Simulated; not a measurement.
# The Ga2Se2 bilayer (AB) between two gates, part 2 of 3

How do the bands of the Ga2Se2 bilayer (AB) follow a displacement field between two gates?

Plane-wave DFT, PBE-D3(BJ), built-in PAW (set soft_1); PAW set soft_1 (the session's first sound run).

So far. Step 2 (Relaxing the slab): The lattice constant a goes from 3.822 to 3.771 Å.

**3. Gated layer, displacement field 0**

The slab is cut off from its images along the normal. Two sheets of opposite charge stand for the gates, so the stack stays neutral in a displacement field; barriers ahead of the sheets keep electrons from leaking to them. The uncharged case sets the zero.

The cell differs from the one that the last finished run ended in (c 55.438 → 54.956 Å).

input.yaml reads:

```yaml
crystal:
  lattice:
    - [3.7711313932, 0.0, 0.0]
    - [-1.8855656966, 3.2658955875, 0.0]
    - [0.0, 0.0, 54.9559129146]
  atoms:
    - { symbol: Se, position: [0.3333333333, 0.6666666667, 0.3839441269] }
    - { symbol: Ga, position: [0.0, 0.0, 0.4054308597] }
    - { symbol: Ga, position: [0.0, 0.0, 0.449920689] }
    - { symbol: Se, position: [0.3333333333, 0.6666666667, 0.4713407153] }
    - { symbol: Se, position: [0.6666666667, 0.3333333333, 0.5286397999] }
    - { symbol: Ga, position: [0.3333333333, 0.6666666667, 0.5500816698] }
    - { symbol: Ga, position: [0.3333333333, 0.6666666667, 0.5945696117] }
    - { symbol: Se, position: [0.6666666667, 0.3333333333, 0.6160558731] }
  periodic: [true, true, false]
  symmetry: { detect: true }
kpoints:
  mp_grid: { grid: [24, 24, 1] }
  band_path:
    path: [[0, 0, 0], [0.5, 0, 0], [0.33333333, 0.33333333, 0], [0, 0, 0]]
    npoints: 16
hamiltonian:
  xc: pbe
  dispersion: d3bj
  pseudopotentials: { kind: paw, paw: { folder: soft_1 } }
scf:
  occupations: { method: fermi_dirac, width: 0.02585 }
  convergence: { dr2_threshold: 1.0e-10 }
output:
  forces: true
  eigenvalues: true
  dos: { projected: true, e_range: [-3, 3], de: 0.01 }
  write_potential: true
  write_density: true
  volumetric_format: npy
  elf: true
external_charges:
  - { charge: 0, barrier: 10, axis: 3, height: 37.356, sigma: 0.25 }
  - { charge: 0, barrier: 10, axis: 3, height: 17.6, sigma: 0.25 }
```

Started as:

```bash
> dft run input.yaml --threads 4 --pin off --max-ram 16384MiB --backend cpu --events-out ev --progress --plain --runs-dir out
```

Numbers of over 12 decimals in the logs are rounded to 6 here.

The program printed:

```text
[...]
Crystal: 8 atoms, lattice volume = 676.844 Å³
Basis set: ecut = 420 eV, 13275 PW (Γ), exchange–correlation on 54×54×750 points (8 copies of the dense FFT grid, shifted against one another)
Bands: 70, of which v1, the nominal top of the filled ones, is band 58 counted from 1 (57 counted from 0)
Symmetry: 6 space group operations
[...]
k-points: 61 of 576 (time reversal used)
[...]
SCF iter  16: F=-37015.169213 eV  HF=-37015.169213 eV  |F-HF|=5.09e-11  |Δ(HF+E_count)|=    0.00e0  Δρ=3.86e-8  dr2=7.18e-11  ethr=1.00e-12  ⟨swp⟩=8.1  Hψ=24107  notcnv=0
SCF 1 converged in 16 iterations: F = -37015.169213 eV  dr2 = 7.18e-11
[...]
NSCF: frozen V_eff on 49 k-points
[...]
SCF converged after 16 iterations
Free energy (F): -37015.169213 eV
[...]
Internal energy: -37015.169213 eV  (E = F + TS)
E sigma→0 (E₀):  -37015.169213 eV
Fermi energy:    -4.616440 eV
[...]
--- Forces (eV/Å), atoms and charges each counted from 1 ---
  atom   1  Se     0.00000000     0.00000000     0.00585075
  atom   2  Ga     0.00000000     0.00000000     0.00215971
  atom   3  Ga     0.00000000     0.00000000    -0.00015648
  atom   4  Se     0.00000000     0.00000000     0.00028763
  atom   5  Se    -0.00000000     0.00000000    -0.00024924
  atom   6  Ga     0.00000000     0.00000000     0.00015455
  atom   7  Ga     0.00000000     0.00000000    -0.00220525
  atom   8  Se     0.00000000     0.00000000    -0.00584855
  external charge   1     0.00000000     0.00000000     0.00779918
  external charge   2     0.00000000     0.00000000    -0.00779125
  max |Σ_I F_I| component, the external charges' with the atoms': 1.05e-6 eV/Å
--- Band table (eV; the first three rows and the last of 61) ---
  k-point 0: bands = [... 54 lower, -6.2380, -6.1888, -6.1888, -5.4619, -3.9077, -3.3578, -2.7997, -2.7679, ... 8 higher]
  k-point 1: bands = [... 54 lower, -6.2659, -6.2143, -6.1190, -5.4353, -3.7468, -3.2491, -2.6693, -2.6350, ... 8 higher]
  k-point 2: bands = [... 54 lower, -6.3454, -6.2877, -6.0477, -5.4123, -3.3877, -2.9958, -2.3711, -2.3310, ... 8 higher]
  k-point 60: bands = [... 54 lower, -7.4318, -7.3316, -7.2174, -7.0753, -3.2770, -3.1820, -2.4544, -2.4188, ... 8 higher]
```

Wall time 3.7 min (4 threads of Arm Neoverse V1, shared host); peak memory 2.9 GiB.

This step gave:

```
gap on the k-mesh                                                                   : 1.505 eV
gap along the path                                                                  : 1.505 eV
smallest direct gap along the path                                                  : 1.554 eV
gap, the smaller of path and mesh                                                   : 1.505 eV
potential beyond the upper barrier and gate, less the barrier, from the Fermi level : 4.604 eV
```

The electron's electrostatic potential energy less the Fermi level oscillates, so the rows of the table below give means over windows of 2 Å about each position, cut where the curve ends. Its maxima inside the range that stand out by 2 % of the span (Å: eV): 23.4: 0.483, 27.4: 0.861, 31.5: 0.458. Its minima: 21.7: -1.84, 25.4: -1.86, 29.6: -1.88, 33.3: -1.87.

Running mean over a fixed 2.8 Å (it still follows the layers) of the planar mean; beyond a gate it holds the 10 eV model barrier. The electron's electrostatic potential energy less the Fermi level by z; means over each step:

z (Å), electron's electrostatic potential energy less the Fermi level (eV) and a bar from the least value:
```
        4       14.6 ##############################
        6       14.6 ##############################
        8       14.6 ##############################
       10       14.6 ##############################
       12       14.6 ##############################
       14       14.6 ##############################
       16       14.0 #############################
       18        8.1 ##################
       20        1.4 #####
       22       -1.3 
       24       -0.4 ##
       26       -1.0 #
       28        0.2 ###
       30       -1.3 
       32       -0.4 ##
       34       -0.8 #
       36        4.7 ###########
       38       11.8 #########################
       40       14.6 ##############################
       42       14.6 ##############################
       44       14.6 ##############################
       46       14.6 ##############################
       48       14.6 ##############################
       50       14.6 ##############################
```

The density of states has structure finer than the step of the table below, so its rows give means over 0.2 eV, whole bins alone (the curve runs from -3 to 2.7 eV). Peaks (eV: height): -2.92: 13.0, -2.67: 14.3, -2.44: 10.4, -2.34: 9.35, -1.38: 9.84, -0.80: 5.88, 2.19: 10.4.

Density of states against energy, zero at the Fermi level of the run, which the smearing sets inside the gap; means over each step:

```
energy (eV)  density of states (states/eV a cell)
       -2.8                                  9.30
       -2.6                                  9.14
       -2.4                                  7.57
       -2.2                                  5.41
       -2.0                                  4.47
       -1.8                                  3.79
       -1.6                                  2.58
       -1.4                                  3.50
       -1.2                                 0.802
       -1.0                                 0.909
       -0.8                                  1.13
       -0.6                                     0
       -0.4                                     0
       -0.2                                     0
        0.0                                     0
        0.2                                     0
        0.4                                     0
        0.6                                     0
        0.8                                0.0664
        1.0                                  1.15
        1.2                                  2.00
        1.4                                  4.47
        1.6                                  6.98
        1.8                                  6.75
        2.0                                  7.31
        2.2                                  7.20
        2.4                                  3.30
        2.6                                 0.625
```

Projected DOS per atom over height of the atomic layer and energy from the Fermi level. Layers: Se Ga Ga Se Se Ga Ga Se from below.

Ten even steps from '_' (0.00 states/eV) to '@' (2.17 states/eV), each cell a mean:
```
__..____________
::----::..----..
--++++----++++--
::====----====--
::----::::--==::
......__........
__________..____
________________
________________
________________
________________
________________
________________
________________
________________
::____::::____::
::____::::____::
--....----....--
--....----....--
++::::++++::::**
@@::::%%%%::..**
%%::::####::::@@
```
Columns: height of the atomic layer (Å) from 21.1 to 33.9 (not evenly spaced); rows upwards: energy from the Fermi level (eV) from -2.98 to 2.67.

The electronic bands at the labelled points (eV, zero at the Fermi level of the run, which the smearing sets inside the gap):

```
  point  band 55  band 56  band 57  band 58  band 59  band 60  band 61  band 62
      Γ    -1.62    -1.57    -1.57    -0.85     0.71     1.26     1.82     1.85
halfway    -2.31    -2.23    -1.46    -1.19     1.54     1.72     1.88     2.02
      M    -2.84    -2.74    -2.49    -2.36     0.91     1.00     1.29     1.39
halfway    -2.84    -2.68    -2.46    -2.38     1.57     1.68     1.80     1.98
      K    -2.82    -2.72    -2.60    -2.46     1.34     1.43     2.16     2.20
halfway    -2.86    -2.81    -1.47    -1.31     2.22     2.30     2.35     2.47
      Γ    -1.62    -1.57    -1.57    -0.85     0.71     1.26     1.82     1.85
```

ELF in the ca plane at fractional y = 0.667, with atoms of Se and Ga within 0.2 Å of it. It is the smooth field of the valence electrons, not physical close to the nuclei.

Ten even steps from '0' (0.00) to '9' (0.87), each cell a mean:
```
00000000000000000012333323454322333210036777
00000000000000000000122223454322221000047877
00000000000000000123444323444323444320026777
00000000000000024677887642222235788763013566
00000000000000247899888752101257888997101233
00000000000001368998447762000257744899400122
00000000000001368997216762000257622799500012
00000000000001358998557762000257755899300122
00000000000000146899888752101247888996101234
00000000000000013567777532222235777752013566
```
Columns run along c (16.0 Å, from fractional 0.25 to 0.54 of the cell), rows up along a (3.8 Å). Atoms in or near the plane, at fractional coordinates: Se at (0.38, 0.33), Se at (0.47, 0.33).

Valence density in the ca plane at fractional y = 0.667, with atoms of Se and Ga within 0.2 Å of it. It is the smooth field of the valence electrons, not physical close to the nuclei.

Ten steps, logarithmic in the rise over the least value, from '0' (0 e/Å³) to '9' (37 e/Å³), each cell a mean:
```
00000000000000000000000000000000000000000111
00000000000000000000000000000000000000000111
00000000000000000000001000000000100000000111
00000000000000000001111100000001111100000011
00000000000000000012332100000001233210000001
00000000000000000124873210000001378521000001
00000000000000000126994210000012499621000001
00000000000000000024773110000001367421000001
00000000000000000012222100000001222210000001
00000000000000000001111100000001111100000011
```
Columns run along c (16.0 Å, from fractional 0.25 to 0.54 of the cell), rows up along a (3.8 Å). Atoms in or near the plane, at fractional coordinates: Se at (0.38, 0.33), Se at (0.47, 0.33).

Electrostatic potential energy in the ca plane at fractional y = 0.667, with atoms of Se and Ga within 0.2 Å of it. With pseudopotentials it is smooth inside the atoms' cores, unlike the true potential.

Ten even steps from '0' (-22 eV) to '9' (10 eV), each cell a mean:
```
99999999999876666666554444555444455666665544
99999999999876666666654334555433456666665433
99999999999876666666555444555544455666665544
99999999999876666654334555565555433456666554
99999999999876666641001456666654100135666654
99999999999876666520550256666652045115666652
99999999999876666512881156666652089305666652
99999999999876666520330256666653034015666652
99999999999876666641001455666654200146666654
99999999999876666665444455565554444556666555
```
Columns run along c (16.0 Å, from fractional 0.25 to 0.54 of the cell; values clipped at the 3rd and 97th percentile), rows up along a (3.8 Å). Atoms in or near the plane, at fractional coordinates: Se at (0.38, 0.33), Se at (0.47, 0.33).

The gap, the smaller of path and mesh, is 1.505 eV.

**4. Gated layer, displacement field 0.905 V/nm**

Changes to input.yaml since step 3:

```diff
@@ -31,3 +31,2 @@
   eigenvalues: true
-  dos: { projected: true, e_range: [-3, 3], de: 0.01 }
   write_potential: true
@@ -35,5 +34,6 @@
   volumetric_format: npy
-  elf: true
 external_charges:
   - { charge: 0, barrier: 10, axis: 3, height: 37.356, sigma: 0.25 }
+  - { charge: -0.006158, axis: 3, height: 38.856, sigma: 0.5 }
   - { charge: 0, barrier: 10, axis: 3, height: 17.6, sigma: 0.25 }
+  - { charge: 0.006158, axis: 3, height: 16.1, sigma: 0.5 }
```

The program printed:

```text
[...]
Crystal: 8 atoms, lattice volume = 676.844 Å³
Basis set: ecut = 420 eV, 13275 PW (Γ), exchange–correlation on 54×54×750 points (8 copies of the dense FFT grid, shifted against one another)
Bands: 70, of which v1, the nominal top of the filled ones, is band 58 counted from 1 (57 counted from 0)
Symmetry: 6 space group operations
[...]
k-points: 61 of 576 (time reversal used)
[...]
SCF iter  16: F=-37015.166949 eV  HF=-37015.166949 eV  |F-HF|=8.80e-10  |Δ(HF+E_count)|=  3.78e-10  Δρ=7.10e-8  dr2=9.39e-11  ethr=1.00e-12  ⟨swp⟩=19.6  Hψ=37822  notcnv=0
SCF 1 converged in 16 iterations: F = -37015.166949 eV  dr2 = 9.39e-11
[...]
SCF converged after 16 iterations
Free energy (F): -37015.166949 eV
[...]
Internal energy: -37015.166949 eV  (E = F + TS)
E sigma→0 (E₀):  -37015.166949 eV
Fermi energy:    -4.617857 eV
[...]
--- Forces (eV/Å), atoms and charges each counted from 1 ---
  atom   1  Se    -0.00000000     0.00000000    -0.00767500
  atom   2  Ga     0.00000000     0.00000000     0.01564228
  atom   3  Ga     0.00000000     0.00000000     0.01257799
  atom   4  Se     0.00000000     0.00000000    -0.01171670
  atom   5  Se    -0.00000000     0.00000000    -0.01331671
  atom   6  Ga     0.00000000     0.00000000     0.01271559
  atom   7  Ga     0.00000000     0.00000000     0.01151932
  atom   8  Se    -0.00000000     0.00000000    -0.01885429
  external charge   1     0.00000000     0.00000000     0.00736264
  external charge   2     0.00000000     0.00000000    -0.00027875
  external charge   3     0.00000000     0.00000000    -0.00825663
  external charge   4     0.00000000     0.00000000     0.00027837
  max |Σ_I F_I| component, the external charges' with the atoms': 1.88e-6 eV/Å
--- Band table (eV; the first three rows and the last of 61) ---
  k-point 0: bands = [... 54 lower, -6.2502, -6.1653, -6.1653, -5.4598, -3.9125, -3.3539, -2.8285, -2.7406, ... 8 higher]
  k-point 1: bands = [... 54 lower, -6.2774, -6.1917, -6.1201, -5.4333, -3.7520, -3.2448, -2.6974, -2.6084, ... 8 higher]
  k-point 2: bands = [... 54 lower, -6.3556, -6.2671, -6.0496, -5.4104, -3.3938, -2.9908, -2.3970, -2.3064, ... 8 higher]
  k-point 60: bands = [... 54 lower, -7.4391, -7.3848, -7.1632, -7.0818, -3.2347, -3.2318, -2.4635, -2.4051, ... 8 higher]
```

It took 3.5 min on 4 threads; peak memory 2.5 GiB; 14 min of CPU time.

Numbers from this step:

* gap on the k-mesh: 1.498 eV
* gap along the path: 1.499 eV
* smallest direct gap along the path: 1.547 eV
* gap, the smaller of path and mesh: 1.498 eV
* potential beyond the upper barrier and gate, less the barrier, from the Fermi level: 5.023 eV

Electronic bands along the path, in eV, zero at the Fermi level of the run, which the smearing sets inside the gap:

```
  point  band 55  band 56  band 57  band 58  band 59  band 60  band 61  band 62
      Γ    -1.63    -1.55    -1.55    -0.84     0.71     1.26     1.79     1.88
halfway    -2.32    -2.21    -1.46    -1.19     1.54     1.72     1.88     2.03
      M    -2.85    -2.73    -2.46    -2.38     0.90     1.01     1.27     1.41
halfway    -2.83    -2.69    -2.44    -2.38     1.55     1.73     1.75     2.00
      K    -2.82    -2.77    -2.55    -2.46     1.38     1.39     2.15     2.21
halfway    -2.84    -2.81    -1.47    -1.30     2.22     2.28     2.38     2.47
      Γ    -1.63    -1.55    -1.55    -0.84     0.71     1.26     1.79     1.88
```

The gap, the smaller of path and mesh, is 1.498 eV.

**5. Gated layer, displacement field 1.81 V/nm**

Changes to input.yaml since step 4:

```diff
@@ -36,4 +36,4 @@
   - { charge: 0, barrier: 10, axis: 3, height: 37.356, sigma: 0.25 }
-  - { charge: -0.006158, axis: 3, height: 38.856, sigma: 0.5 }
+  - { charge: -0.012316, axis: 3, height: 38.856, sigma: 0.5 }
   - { charge: 0, barrier: 10, axis: 3, height: 17.6, sigma: 0.25 }
-  - { charge: 0.006158, axis: 3, height: 16.1, sigma: 0.5 }
+  - { charge: 0.012316, axis: 3, height: 16.1, sigma: 0.5 }
```

The program printed:

```text
[...]
Crystal: 8 atoms, lattice volume = 676.844 Å³
Basis set: ecut = 420 eV, 13275 PW (Γ), exchange–correlation on 54×54×750 points (8 copies of the dense FFT grid, shifted against one another)
Bands: 70, of which v1, the nominal top of the filled ones, is band 58 counted from 1 (57 counted from 0)
Symmetry: 6 space group operations
[...]
k-points: 61 of 576 (time reversal used)
[...]
--- Band table (eV; the first three rows and the last of 61) ---
  k-point 0: bands = [... 54 lower, -6.2464, -6.1096, -6.1096, -5.4529, -3.9268, -3.3433, -2.8787, -2.6919, ... 8 higher]
  k-point 1: bands = [... 54 lower, -6.2745, -6.1367, -6.1242, -5.4258, -3.7679, -3.2327, -2.7479, -2.5595, ... 8 higher]
  k-point 2: bands = [... 54 lower, -6.3548, -6.2138, -6.0584, -5.4020, -3.4139, -2.9748, -2.4479, -2.2574, ... 8 higher]
  k-point 60: bands = [... 54 lower, -7.4587, -7.4388, -7.1088, -7.0746, -3.2885, -3.1899, -2.5074, -2.3577, ... 8 higher]
[key lines of the parts left out:]
SCF converged after 17 iterations
Free energy (F): -37015.159851 eV
Fermi energy:    -4.620577 eV
```

Wall time 3.8 min (4 threads); peak memory 2.5 GiB; 15 min of CPU time.

The gap, the smaller of path and mesh, is 1.475 eV.

**6. Gated layer, displacement field 2.71 V/nm**

Changes to input.yaml since step 5:

```diff
@@ -36,4 +36,4 @@
   - { charge: 0, barrier: 10, axis: 3, height: 37.356, sigma: 0.25 }
-  - { charge: -0.012316, axis: 3, height: 38.856, sigma: 0.5 }
+  - { charge: -0.018474, axis: 3, height: 38.856, sigma: 0.5 }
   - { charge: 0, barrier: 10, axis: 3, height: 17.6, sigma: 0.25 }
-  - { charge: 0.012316, axis: 3, height: 16.1, sigma: 0.5 }
+  - { charge: 0.018474, axis: 3, height: 16.1, sigma: 0.5 }
```

The program printed:

```text
[...]
Crystal: 8 atoms, lattice volume = 676.844 Å³
Basis set: ecut = 420 eV, 13275 PW (Γ), exchange–correlation on 54×54×750 points (8 copies of the dense FFT grid, shifted against one another)
Bands: 70, of which v1, the nominal top of the filled ones, is band 58 counted from 1 (57 counted from 0)
Symmetry: 6 space group operations
[...]
k-points: 61 of 576 (time reversal used)
[...]
--- Band table (eV; the first three rows and the last of 61) ---
  k-point 0: bands = [... 54 lower, -6.2180, -6.0502, -6.0502, -5.4417, -3.9495, -3.3276, -2.9290, -2.6428, ... 8 higher]
  k-point 1: bands = [... 54 lower, -6.2263, -6.1285, -6.0776, -5.4135, -3.7932, -3.2144, -2.7989, -2.5102, ... 8 higher]
  k-point 2: bands = [... 54 lower, -6.3289, -6.1558, -6.0733, -5.3878, -3.4451, -2.9508, -2.5001, -2.2077, ... 8 higher]
  k-point 60: bands = [... 54 lower, -7.4936, -7.4887, -7.0562, -7.0545, -3.3433, -3.1521, -2.5496, -2.3123, ... 8 higher]
[key lines of the parts left out:]
SCF converged after 17 iterations
Free energy (F): -37015.147922 eV
Fermi energy:    -4.624373 eV
```

Run time: 3.6 min. Hardware: 4 threads; peak memory 2.5 GiB; 14 min of CPU time.

Electronic bands along the path, in eV, zero at the Fermi level of the run, which the smearing sets inside the gap:

```
  point  band 55  band 56  band 57  band 58  band 59  band 60  band 61  band 62
      Γ    -1.59    -1.43    -1.43    -0.82     0.67     1.30     1.70     1.98
halfway    -2.31    -2.11    -1.51    -1.13     1.48     1.69     1.90     2.10
      M    -2.86    -2.63    -2.47    -2.31     0.87     0.97     1.29     1.48
halfway    -2.86    -2.72    -2.43    -2.30     1.49     1.66     1.83     2.06
      K    -2.87    -2.86    -2.43    -2.43     1.28     1.47     2.07     2.31
halfway    -2.79    -2.72    -1.54    -1.23     2.14     2.21     2.47     2.54
      Γ    -1.59    -1.43    -1.43    -0.82     0.67     1.30     1.70     1.98
```

The gap, the smaller of path and mesh, is 1.438 eV.

[end of part 2 of 3]

[Logs are printed without paths, hosts, clocks, repeated set-up lines and the standing remarks that a program may print on its own settings, such as how far it seeks lower states.]

[Hosts, paths, dates, database ids (printed as entryN), source tags and the programs' standing remarks are cut or masked in the printed files.]

[Maps of the electrostatic potential energy from the program leave out the sawtooth potential of an applied field or a dipole correction, so their vacuum need not be flat; planar profiles and work functions include it.]
